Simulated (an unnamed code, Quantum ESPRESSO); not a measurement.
# W(110), 4 layers, one monolayer of O on longbridge sites against a metal electrode, part 3 of 5

How does the Fermi level of W(110), 4 layers, one monolayer of O on longbridge sites move as charge is added against a counter-electrode?

Quantum ESPRESSO 7.5; plane-wave DFT, PBE, GBRV ultrasoft pseudopotentials; geometry by the unnamed code with PAW datasets.

So far. Step 3 (Self-consistent run: charge -0.0212 e): Gauss's law asks for a slope of 180.95 q/A = -0.543 eV/Å in the gap; the run gives -0.544. Step 4 (Self-consistent run: charge -0.0106 e): The electrode's potential over the Fermi level goes from 3.299 to 4.563 eV, the far face's from 4.881 to 4.879 eV.

### 5. Self-consistent run

q2.in reads:

```
&control
  prefix = 'q2'
  outdir = './out'
  pseudo_dir = './pseudo'
  calculation = 'scf'
  tprnfor = .true.
/
&system
  ibrav = 0
  nat = 5
  ntyp = 2
  ecutwfc = 40
  ecutrho = 200
  occupations = 'smearing'
  smearing = 'mv'
  degauss = 0.02
  assume_isolated = 'esm'
  esm_bc = 'bc3'
  tot_charge = 0.0
/
&electrons
  conv_thr = 1e-08
  mixing_beta = 0.4
  electron_maxstep = 120
  mixing_mode = 'local-TF'
  startingpot = 'file'
/
ATOMIC_SPECIES
  W   183.8400  w_pbe_v1.2.uspp.F.UPF
  O   15.9990  o_pbe_v1.2.uspp.F.UPF
CELL_PARAMETERS angstrom
  2.23445742850000 -1.58000000000000 0.00000000000000
  2.23445742850000 1.58000000000000 0.00000000000000
  0.00000000000000 0.00000000000000 24.70337228560000
ATOMIC_POSITIONS crystal
  W   0.000000000000 0.000000000000 -0.033558532258
  W   0.500000000000 0.500000000000 0.056892981942
  W   -0.000000000000 0.000000000000 0.149203240798
  W   0.500000000000 0.500000000000 0.242195957821
  O   0.000000000000 -0.000000000000 0.290859435410
K_POINTS automatic
  10 10 1 0 0 0
```

Command:

```bash
> cp -r out/q1.save out/q2.save
> OMP_NUM_THREADS=1 mpirun -n 2 pw.x -nk 2 -in q2.in > q2.out
```

The log of the run:

```text
[banner, memory and clock lines left out]
Program PWSCF v.7.5 starts
[...]
Message from routine setup:
[...]
number of electrons       =        62.00
     number of Kohn-Sham states=           37
     kinetic-energy cutoff     =      40.0000  Ry
     charge density cutoff     =     200.0000  Ry
[...]
number of k points=    31  Marzari-Vanderbilt smearing, width (Ry)=  0.0200
[...]
Dense  grid:    56249 G-vectors     FFT dimensions: (  24,  24, 216)
[...]
The initial density is read from file :
[...]
negative rho (up, down):  2.663E-01 0.000E+00
     Starting wfcs are   56 randomized atomic wfcs
[...]
negative rho (up, down):  2.666E-01 0.000E+00
[...]
estimated scf accuracy    <       0.51328913 Ry
[...]
negative rho (up, down):  2.670E-01 0.000E+00
[...]
estimated scf accuracy    <       0.17596065 Ry
[...]
negative rho (up, down):  2.666E-01 0.000E+00
[...]
estimated scf accuracy    <       0.01043990 Ry
[...]
negative rho (up, down):  2.665E-01 0.000E+00
[...]
estimated scf accuracy    <       0.01029861 Ry
[...]
negative rho (up, down):  2.658E-01 0.000E+00
[...]
estimated scf accuracy    <       0.00311893 Ry
[...]
negative rho (up, down):  2.659E-01 0.000E+00
[...]
estimated scf accuracy    <       0.00317153 Ry
[...]
negative rho (up, down):  2.657E-01 0.000E+00
[...]
estimated scf accuracy    <       0.00049415 Ry
[...]
negative rho (up, down):  2.657E-01 0.000E+00
[...]
estimated scf accuracy    <       0.00150756 Ry
[...]
negative rho (up, down):  2.657E-01 0.000E+00
[...]
estimated scf accuracy    <       0.00057233 Ry
[...]
negative rho (up, down):  2.657E-01 0.000E+00
[...]
estimated scf accuracy    <       0.00041788 Ry
[...]
negative rho (up, down):  2.660E-01 0.000E+00
[...]
estimated scf accuracy    <       0.00039193 Ry
[...]
negative rho (up, down):  2.660E-01 0.000E+00
[...]
estimated scf accuracy    <       0.00016184 Ry
[...]
negative rho (up, down):  2.660E-01 0.000E+00
[...]
estimated scf accuracy    <       0.00013233 Ry
[...]
negative rho (up, down):  2.661E-01 0.000E+00
[...]
estimated scf accuracy    <       0.00001616 Ry
[...]
negative rho (up, down):  2.661E-01 0.000E+00
[...]
estimated scf accuracy    <       0.00008554 Ry
[...]
negative rho (up, down):  2.662E-01 0.000E+00
[...]
estimated scf accuracy    <       0.00007088 Ry
[...]
negative rho (up, down):  2.662E-01 0.000E+00
[...]
estimated scf accuracy    <       0.00004089 Ry
[...]
negative rho (up, down):  2.662E-01 0.000E+00
[...]
estimated scf accuracy    <       0.00002030 Ry
[...]
negative rho (up, down):  2.663E-01 0.000E+00
[...]
estimated scf accuracy    <       0.00001139 Ry
[...]
negative rho (up, down):  2.663E-01 0.000E+00
[...]
estimated scf accuracy    <       0.00000130 Ry
[...]
negative rho (up, down):  2.663E-01 0.000E+00
[...]
estimated scf accuracy    <       0.00000012 Ry
[...]
negative rho (up, down):  2.663E-01 0.000E+00
[...]
estimated scf accuracy    <       0.00000021 Ry
[...]
negative rho (up, down):  2.663E-01 0.000E+00
[...]
estimated scf accuracy    <       0.00000011 Ry
[...]
negative rho (up, down):  2.664E-01 0.000E+00
[...]
estimated scf accuracy    <       0.00000024 Ry
[...]
negative rho (up, down):  2.664E-01 0.000E+00
[...]
estimated scf accuracy    <       0.00000006 Ry
[...]
negative rho (up, down):  2.664E-01 0.000E+00
[...]
the Fermi energy is    -5.8316 ev
!    total energy              =    -668.71037238 Ry
     estimated scf accuracy    <          4.0E-09 Ry
     smearing contrib. (-TS)   =      -0.00114795 Ry
     internal energy E=F+TS    =    -668.70922443 Ry
[...]
one-electron contribution =  -55985.45232339 Ry
     hartree contribution      =   27968.75008138 Ry
     xc contribution           =    -172.10930817 Ry
     ewald contribution        =   27520.10232574 Ry
     convergence has been achieved in  26 iterations
     negative rho (up, down):  2.664E-01 0.000E+00
[...]
Total force =     0.031589     Total SCF correction =     0.000485
[...]
```

Numbers from this step:

| Property | Result |
| --- | --- |
| Fermi energy | -5.832 eV |
| vacuum line at the lower end of the cell, over the Fermi level | 4.875 eV |
| slope of the potential above | 9.21e-5 eV/Å |
| vacuum line at the upper end of the cell, over the Fermi level | 5.832 eV |

The run needed 26 iterations to bring the estimated error under 1e-08 Ry.

The electrode's potential over the Fermi level goes from 4.563 to 5.832 eV, the far face's from 4.879 to 4.875 eV.

### 6. Ground state: charge 0.0106 e

q3.in is the input of step 5 with these lines changed:

```diff
@@ -1,3 +1,3 @@
 &control
-  prefix = 'q2'
+  prefix = 'q3'
   outdir = './out'
@@ -18,3 +18,3 @@
   esm_bc = 'bc3'
-  tot_charge = 0.0
+  tot_charge = 0.0106
 /
```

Command:

```bash
> cp -r out/q2.save out/q3.save
> OMP_NUM_THREADS=1 mpirun -n 2 pw.x -nk 2 -in q3.in > q3.out
```

The log of the run:

```text
[banner, memory and clock lines left out]
Program PWSCF v.7.5 starts
[...]
Message from routine setup:
[...]
number of electrons       =        61.99
     number of Kohn-Sham states=           37
     kinetic-energy cutoff     =      40.0000  Ry
     charge density cutoff     =     200.0000  Ry
[...]
number of k points=    31  Marzari-Vanderbilt smearing, width (Ry)=  0.0200
[...]
Dense  grid:    56249 G-vectors     FFT dimensions: (  24,  24, 216)
[...]
The initial density is read from file :
[...]
negative rho (up, down):  2.663E-01 0.000E+00
     Starting wfcs are   56 randomized atomic wfcs
[...]
negative rho (up, down):  2.666E-01 0.000E+00
[...]
estimated scf accuracy    <       0.50993106 Ry
[...]
negative rho (up, down):  2.670E-01 0.000E+00
[...]
estimated scf accuracy    <       0.17647595 Ry
[...]
negative rho (up, down):  2.666E-01 0.000E+00
[...]
estimated scf accuracy    <       0.01075553 Ry
[...]
negative rho (up, down):  2.665E-01 0.000E+00
[...]
estimated scf accuracy    <       0.01089964 Ry
[...]
negative rho (up, down):  2.658E-01 0.000E+00
[...]
estimated scf accuracy    <       0.00251689 Ry
[...]
negative rho (up, down):  2.659E-01 0.000E+00
[...]
estimated scf accuracy    <       0.00508156 Ry
[...]
negative rho (up, down):  2.657E-01 0.000E+00
[...]
estimated scf accuracy    <       0.00088830 Ry
[...]
negative rho (up, down):  2.657E-01 0.000E+00
[...]
estimated scf accuracy    <       0.00135164 Ry
[...]
negative rho (up, down):  2.658E-01 0.000E+00
[...]
estimated scf accuracy    <       0.00054192 Ry
[...]
negative rho (up, down):  2.658E-01 0.000E+00
[...]
estimated scf accuracy    <       0.00052820 Ry
[...]
negative rho (up, down):  2.659E-01 0.000E+00
[...]
estimated scf accuracy    <       0.00031357 Ry
[...]
negative rho (up, down):  2.660E-01 0.000E+00
[...]
estimated scf accuracy    <       0.00008290 Ry
[...]
negative rho (up, down):  2.660E-01 0.000E+00
[...]
estimated scf accuracy    <       0.00003264 Ry
[...]
negative rho (up, down):  2.662E-01 0.000E+00
[...]
estimated scf accuracy    <       0.00001256 Ry
[...]
negative rho (up, down):  2.662E-01 0.000E+00
[...]
estimated scf accuracy    <       0.00000840 Ry
[...]
negative rho (up, down):  2.662E-01 0.000E+00
[...]
estimated scf accuracy    <       0.00000940 Ry
[...]
negative rho (up, down):  2.663E-01 0.000E+00
[...]
estimated scf accuracy    <       0.00000369 Ry
[...]
negative rho (up, down):  2.663E-01 0.000E+00
[...]
estimated scf accuracy    <       0.00000022 Ry
[...]
negative rho (up, down):  2.663E-01 0.000E+00
[...]
estimated scf accuracy    <       0.00000030 Ry
[...]
negative rho (up, down):  2.663E-01 0.000E+00
[...]
estimated scf accuracy    <       0.00000025 Ry
[...]
negative rho (up, down):  2.664E-01 0.000E+00
[...]
estimated scf accuracy    <       0.00000007 Ry
[...]
negative rho (up, down):  2.664E-01 0.000E+00
[...]
estimated scf accuracy    <       0.00000001 Ry
[...]
negative rho (up, down):  2.664E-01 0.000E+00
[...]
estimated scf accuracy    <       0.00000004 Ry
[...]
negative rho (up, down):  2.664E-01 0.000E+00
[...]
the Fermi energy is    -7.1042 ev
!    total energy              =    -668.70532948 Ry
     estimated scf accuracy    <          1.7E-09 Ry
     smearing contrib. (-TS)   =      -0.00115921 Ry
     internal energy E=F+TS    =    -668.70417027 Ry
[...]
one-electron contribution =  -55979.69792211 Ry
     hartree contribution      =   27962.99197295 Ry
     xc contribution           =    -172.10054685 Ry
     ewald contribution        =   27520.10232574 Ry
     convergence has been achieved in  24 iterations
     negative rho (up, down):  2.664E-01 0.000E+00
[...]
Total force =     0.030756     Total SCF correction =     0.000180
[...]
```

Read from the output:

- Fermi energy: -7.104 eV
- vacuum line at the lower end of the cell, over the Fermi level: 4.877 eV
- slope of the potential above: 0.2720 eV/Å
- vacuum line at the upper end of the cell, over the Fermi level: 7.104 eV

The electrode's potential over the Fermi level goes from 5.832 to 7.104 eV, the far face's from 4.875 to 4.877 eV.

### 7. Ground state: charge 0.0212 e

q4.in is the input of step 6 with these lines changed:

```diff
@@ -1,3 +1,3 @@
 &control
-  prefix = 'q3'
+  prefix = 'q4'
   outdir = './out'
@@ -18,3 +18,3 @@
   esm_bc = 'bc3'
-  tot_charge = 0.0106
+  tot_charge = 0.0212
 /
```

Command:

```bash
> cp -r out/q3.save out/q4.save
> OMP_NUM_THREADS=1 mpirun -n 2 pw.x -nk 2 -in q4.in > q4.out
```

The log of the run:

```text
[banner, memory and clock lines left out]
Program PWSCF v.7.5 starts
[...]
Message from routine setup:
[...]
number of electrons       =        61.98
     number of Kohn-Sham states=           37
     kinetic-energy cutoff     =      40.0000  Ry
     charge density cutoff     =     200.0000  Ry
[...]
number of k points=    31  Marzari-Vanderbilt smearing, width (Ry)=  0.0200
[...]
Dense  grid:    56249 G-vectors     FFT dimensions: (  24,  24, 216)
[...]
The initial density is read from file :
[...]
negative rho (up, down):  2.663E-01 0.000E+00
     Starting wfcs are   56 randomized atomic wfcs
[...]
negative rho (up, down):  2.666E-01 0.000E+00
[...]
estimated scf accuracy    <       0.50225177 Ry
[...]
negative rho (up, down):  2.670E-01 0.000E+00
[...]
estimated scf accuracy    <       0.17552417 Ry
[...]
negative rho (up, down):  2.666E-01 0.000E+00
[...]
estimated scf accuracy    <       0.01084998 Ry
[...]
negative rho (up, down):  2.665E-01 0.000E+00
[...]
estimated scf accuracy    <       0.01208873 Ry
[...]
negative rho (up, down):  2.659E-01 0.000E+00
[...]
estimated scf accuracy    <       0.00205232 Ry
[...]
negative rho (up, down):  2.659E-01 0.000E+00
[...]
estimated scf accuracy    <       0.00498951 Ry
[...]
negative rho (up, down):  2.657E-01 0.000E+00
[...]
estimated scf accuracy    <       0.00095967 Ry
[...]
negative rho (up, down):  2.657E-01 0.000E+00
[...]
estimated scf accuracy    <       0.00113813 Ry
[...]
negative rho (up, down):  2.658E-01 0.000E+00
[...]
estimated scf accuracy    <       0.00053362 Ry
[...]
negative rho (up, down):  2.658E-01 0.000E+00
[...]
estimated scf accuracy    <       0.00051756 Ry
[...]
negative rho (up, down):  2.659E-01 0.000E+00
[...]
estimated scf accuracy    <       0.00025149 Ry
[...]
negative rho (up, down):  2.660E-01 0.000E+00
[...]
estimated scf accuracy    <       0.00007275 Ry
[...]
negative rho (up, down):  2.661E-01 0.000E+00
[...]
estimated scf accuracy    <       0.00006165 Ry
[...]
negative rho (up, down):  2.662E-01 0.000E+00
[...]
estimated scf accuracy    <       0.00001334 Ry
[...]
negative rho (up, down):  2.662E-01 0.000E+00
[...]
estimated scf accuracy    <       0.00000591 Ry
[...]
negative rho (up, down):  2.662E-01 0.000E+00
[...]
estimated scf accuracy    <       0.00000363 Ry
[...]
negative rho (up, down):  2.663E-01 0.000E+00
[...]
estimated scf accuracy    <       0.00000148 Ry
[...]
negative rho (up, down):  2.663E-01 0.000E+00
[...]
estimated scf accuracy    <       0.00000069 Ry
[...]
negative rho (up, down):  2.664E-01 0.000E+00
[...]
estimated scf accuracy    <       0.00000019 Ry
[...]
negative rho (up, down):  2.664E-01 0.000E+00
[...]
estimated scf accuracy    <       0.00000016 Ry
[...]
negative rho (up, down):  2.664E-01 0.000E+00
[...]
estimated scf accuracy    <       0.00000003 Ry
[...]
negative rho (up, down):  2.664E-01 0.000E+00
[...]
estimated scf accuracy    <       0.00000018 Ry
[...]
negative rho (up, down):  2.664E-01 0.000E+00
[...]
estimated scf accuracy    <       0.00000002 Ry
[...]
negative rho (up, down):  2.664E-01 0.000E+00
[...]
the Fermi energy is    -8.3816 ev
!    total energy              =    -668.69929507 Ry
     estimated scf accuracy    <          5.8E-09 Ry
     smearing contrib. (-TS)   =      -0.00116809 Ry
     internal energy E=F+TS    =    -668.69812697 Ry
[...]
one-electron contribution =  -55973.92584711 Ry
     hartree contribution      =   27957.21710873 Ry
     xc contribution           =    -172.09171433 Ry
     ewald contribution        =   27520.10232574 Ry
     convergence has been achieved in  24 iterations
     negative rho (up, down):  2.664E-01 0.000E+00
[...]
Total force =     0.030444     Total SCF correction =     0.000567
[...]
```

Numbers from this step:

```
Fermi energy                                                   : -8.382 eV
slope of the potential above                                   : 0.5439 eV/Å
vacuum line at the upper end of the cell, over the Fermi level : 8.382 eV
```

The electrode's potential over the Fermi level goes from 7.104 to 8.382 eV, the far face's from 4.877 to 4.877 eV.

### 8. Self-consistent run: charge 0.0424 e

q5.in is the input of step 7 with these lines changed:

```diff
@@ -1,3 +1,3 @@
 &control
-  prefix = 'q4'
+  prefix = 'q5'
   outdir = './out'
@@ -18,3 +18,3 @@
   esm_bc = 'bc3'
-  tot_charge = 0.0212
+  tot_charge = 0.0424
 /
```

Command:

```bash
> cp -r out/q4.save out/q5.save
> OMP_NUM_THREADS=1 mpirun -n 2 pw.x -nk 2 -in q5.in > q5.out
```

The log of the run:

```text
[banner, memory and clock lines left out]
Program PWSCF v.7.5 starts
[...]
Message from routine setup:
[...]
number of electrons       =        61.96
     number of Kohn-Sham states=           37
     kinetic-energy cutoff     =      40.0000  Ry
     charge density cutoff     =     200.0000  Ry
[...]
number of k points=    31  Marzari-Vanderbilt smearing, width (Ry)=  0.0200
[...]
Dense  grid:    56249 G-vectors     FFT dimensions: (  24,  24, 216)
[...]
The initial density is read from file :
[...]
negative rho (up, down):  2.663E-01 0.000E+00
     Starting wfcs are   56 randomized atomic wfcs
[...]
negative rho (up, down):  2.672E-01 0.000E+00
[...]
estimated scf accuracy    <       3.18180497 Ry
[...]
negative rho (up, down):  2.676E-01 0.000E+00
[...]
estimated scf accuracy    <       0.44751477 Ry
[...]
negative rho (up, down):  2.676E-01 0.000E+00
[...]
estimated scf accuracy    <       0.07938566 Ry
[...]
negative rho (up, down):  2.669E-01 0.000E+00
[...]
estimated scf accuracy    <       0.09447643 Ry
[...]
negative rho (up, down):  2.664E-01 0.000E+00
[...]
estimated scf accuracy    <       0.11541524 Ry
[...]
negative rho (up, down):  2.660E-01 0.000E+00
[...]
estimated scf accuracy    <       0.11846298 Ry
[...]
negative rho (up, down):  2.660E-01 0.000E+00
[...]
estimated scf accuracy    <       0.03632110 Ry
[...]
negative rho (up, down):  2.660E-01 0.000E+00
[...]
estimated scf accuracy    <       0.01948681 Ry
[...]
negative rho (up, down):  2.658E-01 0.000E+00
[...]
estimated scf accuracy    <       0.00687794 Ry
[...]
negative rho (up, down):  2.654E-01 0.000E+00
[...]
estimated scf accuracy    <       0.01379942 Ry
[...]
negative rho (up, down):  2.653E-01 0.000E+00
[...]
estimated scf accuracy    <       0.01205227 Ry
[...]
negative rho (up, down):  2.654E-01 0.000E+00
[...]
estimated scf accuracy    <       0.00466510 Ry
[...]
negative rho (up, down):  2.654E-01 0.000E+00
[...]
estimated scf accuracy    <       0.00439797 Ry
[...]
negative rho (up, down):  2.654E-01 0.000E+00
[...]
estimated scf accuracy    <       0.00577484 Ry
[...]
negative rho (up, down):  2.653E-01 0.000E+00
[...]
estimated scf accuracy    <       0.00480520 Ry
[...]
negative rho (up, down):  2.654E-01 0.000E+00
[...]
estimated scf accuracy    <       0.00289229 Ry
[...]
negative rho (up, down):  2.655E-01 0.000E+00
[...]
estimated scf accuracy    <       0.00103741 Ry
[...]
negative rho (up, down):  2.656E-01 0.000E+00
[...]
estimated scf accuracy    <       0.00079015 Ry
[...]
negative rho (up, down):  2.655E-01 0.000E+00
[...]
estimated scf accuracy    <       0.00272684 Ry
[...]
negative rho (up, down):  2.656E-01 0.000E+00
[...]
estimated scf accuracy    <       0.00164868 Ry
[...]
negative rho (up, down):  2.656E-01 0.000E+00
[...]
estimated scf accuracy    <       0.00021822 Ry
[...]
negative rho (up, down):  2.656E-01 0.000E+00
[...]
estimated scf accuracy    <       0.00038053 Ry
[...]
negative rho (up, down):  2.658E-01 0.000E+00
[...]
estimated scf accuracy    <       0.00011899 Ry
[...]
negative rho (up, down):  2.662E-01 0.000E+00
[...]
estimated scf accuracy    <       0.00027101 Ry
[...]
negative rho (up, down):  2.663E-01 0.000E+00
[...]
estimated scf accuracy    <       0.00009710 Ry
[...]
negative rho (up, down):  2.662E-01 0.000E+00
[...]
estimated scf accuracy    <       0.00001512 Ry
[...]
negative rho (up, down):  2.662E-01 0.000E+00
[...]
estimated scf accuracy    <       0.00000153 Ry
[...]
negative rho (up, down):  2.662E-01 0.000E+00
[...]
estimated scf accuracy    <       0.00000828 Ry
[...]
negative rho (up, down):  2.664E-01 0.000E+00
[...]
estimated scf accuracy    <       0.00000278 Ry
[...]
negative rho (up, down):  2.664E-01 0.000E+00
[...]
estimated scf accuracy    <       0.00000010 Ry
[...]
negative rho (up, down):  2.664E-01 0.000E+00
[...]
estimated scf accuracy    <       0.00000007 Ry
[...]
negative rho (up, down):  2.664E-01 0.000E+00
[...]
estimated scf accuracy    <       0.00000006 Ry
[...]
negative rho (up, down):  2.664E-01 0.000E+00
[...]
estimated scf accuracy    <       0.00000010 Ry
[...]
negative rho (up, down):  2.664E-01 0.000E+00
[...]
estimated scf accuracy    <       0.00000009 Ry
[...]
negative rho (up, down):  2.664E-01 0.000E+00
[...]
estimated scf accuracy    <       0.00000010 Ry
[...]
negative rho (up, down):  2.664E-01 0.000E+00
[...]
estimated scf accuracy    <       0.00000014 Ry
[...]
negative rho (up, down):  2.664E-01 0.000E+00
[...]
the Fermi energy is   -10.9447 ev
!    total energy              =    -668.68423769 Ry
     estimated scf accuracy    <          6.8E-09 Ry
     smearing contrib. (-TS)   =      -0.00117791 Ry
     internal energy E=F+TS    =    -668.68305978 Ry
[...]
one-electron contribution =  -55962.30429022 Ry
     hartree contribution      =   27945.59265544 Ry
     xc contribution           =    -172.07375074 Ry
     ewald contribution        =   27520.10232574 Ry
     convergence has been achieved in  37 iterations
     negative rho (up, down):  2.664E-01 0.000E+00
[...]
Total force =     0.031070     Total SCF correction =     0.000497
[...]
```

Numbers from this step:

| Item | Value |
| --- | --- |
| Fermi energy | -10.94 eV |
| vacuum line at the lower end of the cell, over the Fermi level | 4.871 eV |
| slope of the potential above | 1.088 eV/Å |
| vacuum line at the upper end of the cell, over the Fermi level | 10.95 eV |

The electrode's potential over the Fermi level goes from 8.382 to 10.945 eV, the far face's from 4.877 to 4.871 eV.

Gauss's law asks for a slope of 180.95 q/A = 1.087 eV/Å in the gap; the run gives 1.088.

Each curve counts from the Fermi level of its own run.

The potential energy (potential at -0.0212 e) oscillates, so the rows of the table below give means over windows of 2.29 Å about each position, cut where the curve ends. Its maxima inside the range that stand out by 2 % of the span (Å: eV): 0.2: -2.84, 2.5: -2.51, 4.8: -2.37, 8.6: 5.17. Its minima: -0.8: -15.3, 1.4: -15.8, 3.7: -15.8, 6.1: -16.7.

The runs together. Table of potential energy by z; means over each step:

```tsv
z (Å)	potential at -0.0212 e (eV)	potential at -0.0106 e (eV)	potential at 0 e (eV)	potential at 0.0106 e (eV)	potential at 0.0212 e (eV)	potential at 0.0424 e (eV)
-11.21	4.88	4.88	4.88	4.88	4.88	4.87
-8.91	4.88	4.88	4.88	4.88	4.88	4.87
-6.62	4.88	4.88	4.87	4.88	4.88	4.87
-4.33	4.84	4.83	4.83	4.83	4.83	4.83
-2.04	-2.07	-2.07	-2.07	-2.07	-2.07	-2.07
0.25	-9.70	-9.70	-9.70	-9.70	-9.70	-9.70
2.54	-9.56	-9.56	-9.56	-9.56	-9.55	-9.55
4.83	-9.67	-9.66	-9.66	-9.65	-9.64	-9.63
7.12	-7.20	-7.15	-7.09	-7.04	-6.98	-6.86
9.41	4.83	5.30	5.77	6.25	6.73	7.69
11.70	3.82	4.82	5.83	6.84	7.86	9.90
```

(Continued in part 4 of 5.)

[Logs are printed without paths, hosts, clocks, repeated set-up lines and the standing remarks that a program may print on its own settings, such as how far it seeks lower states.]

[Hosts, paths, dates, database ids (printed as entryN), source tags and the programs' standing remarks are cut or masked in the printed files.]

[Maps of the electrostatic potential energy from the unnamed code leave out the sawtooth potential of an applied field or a dipole correction, so their vacuum need not be flat; planar profiles and work functions include it.]
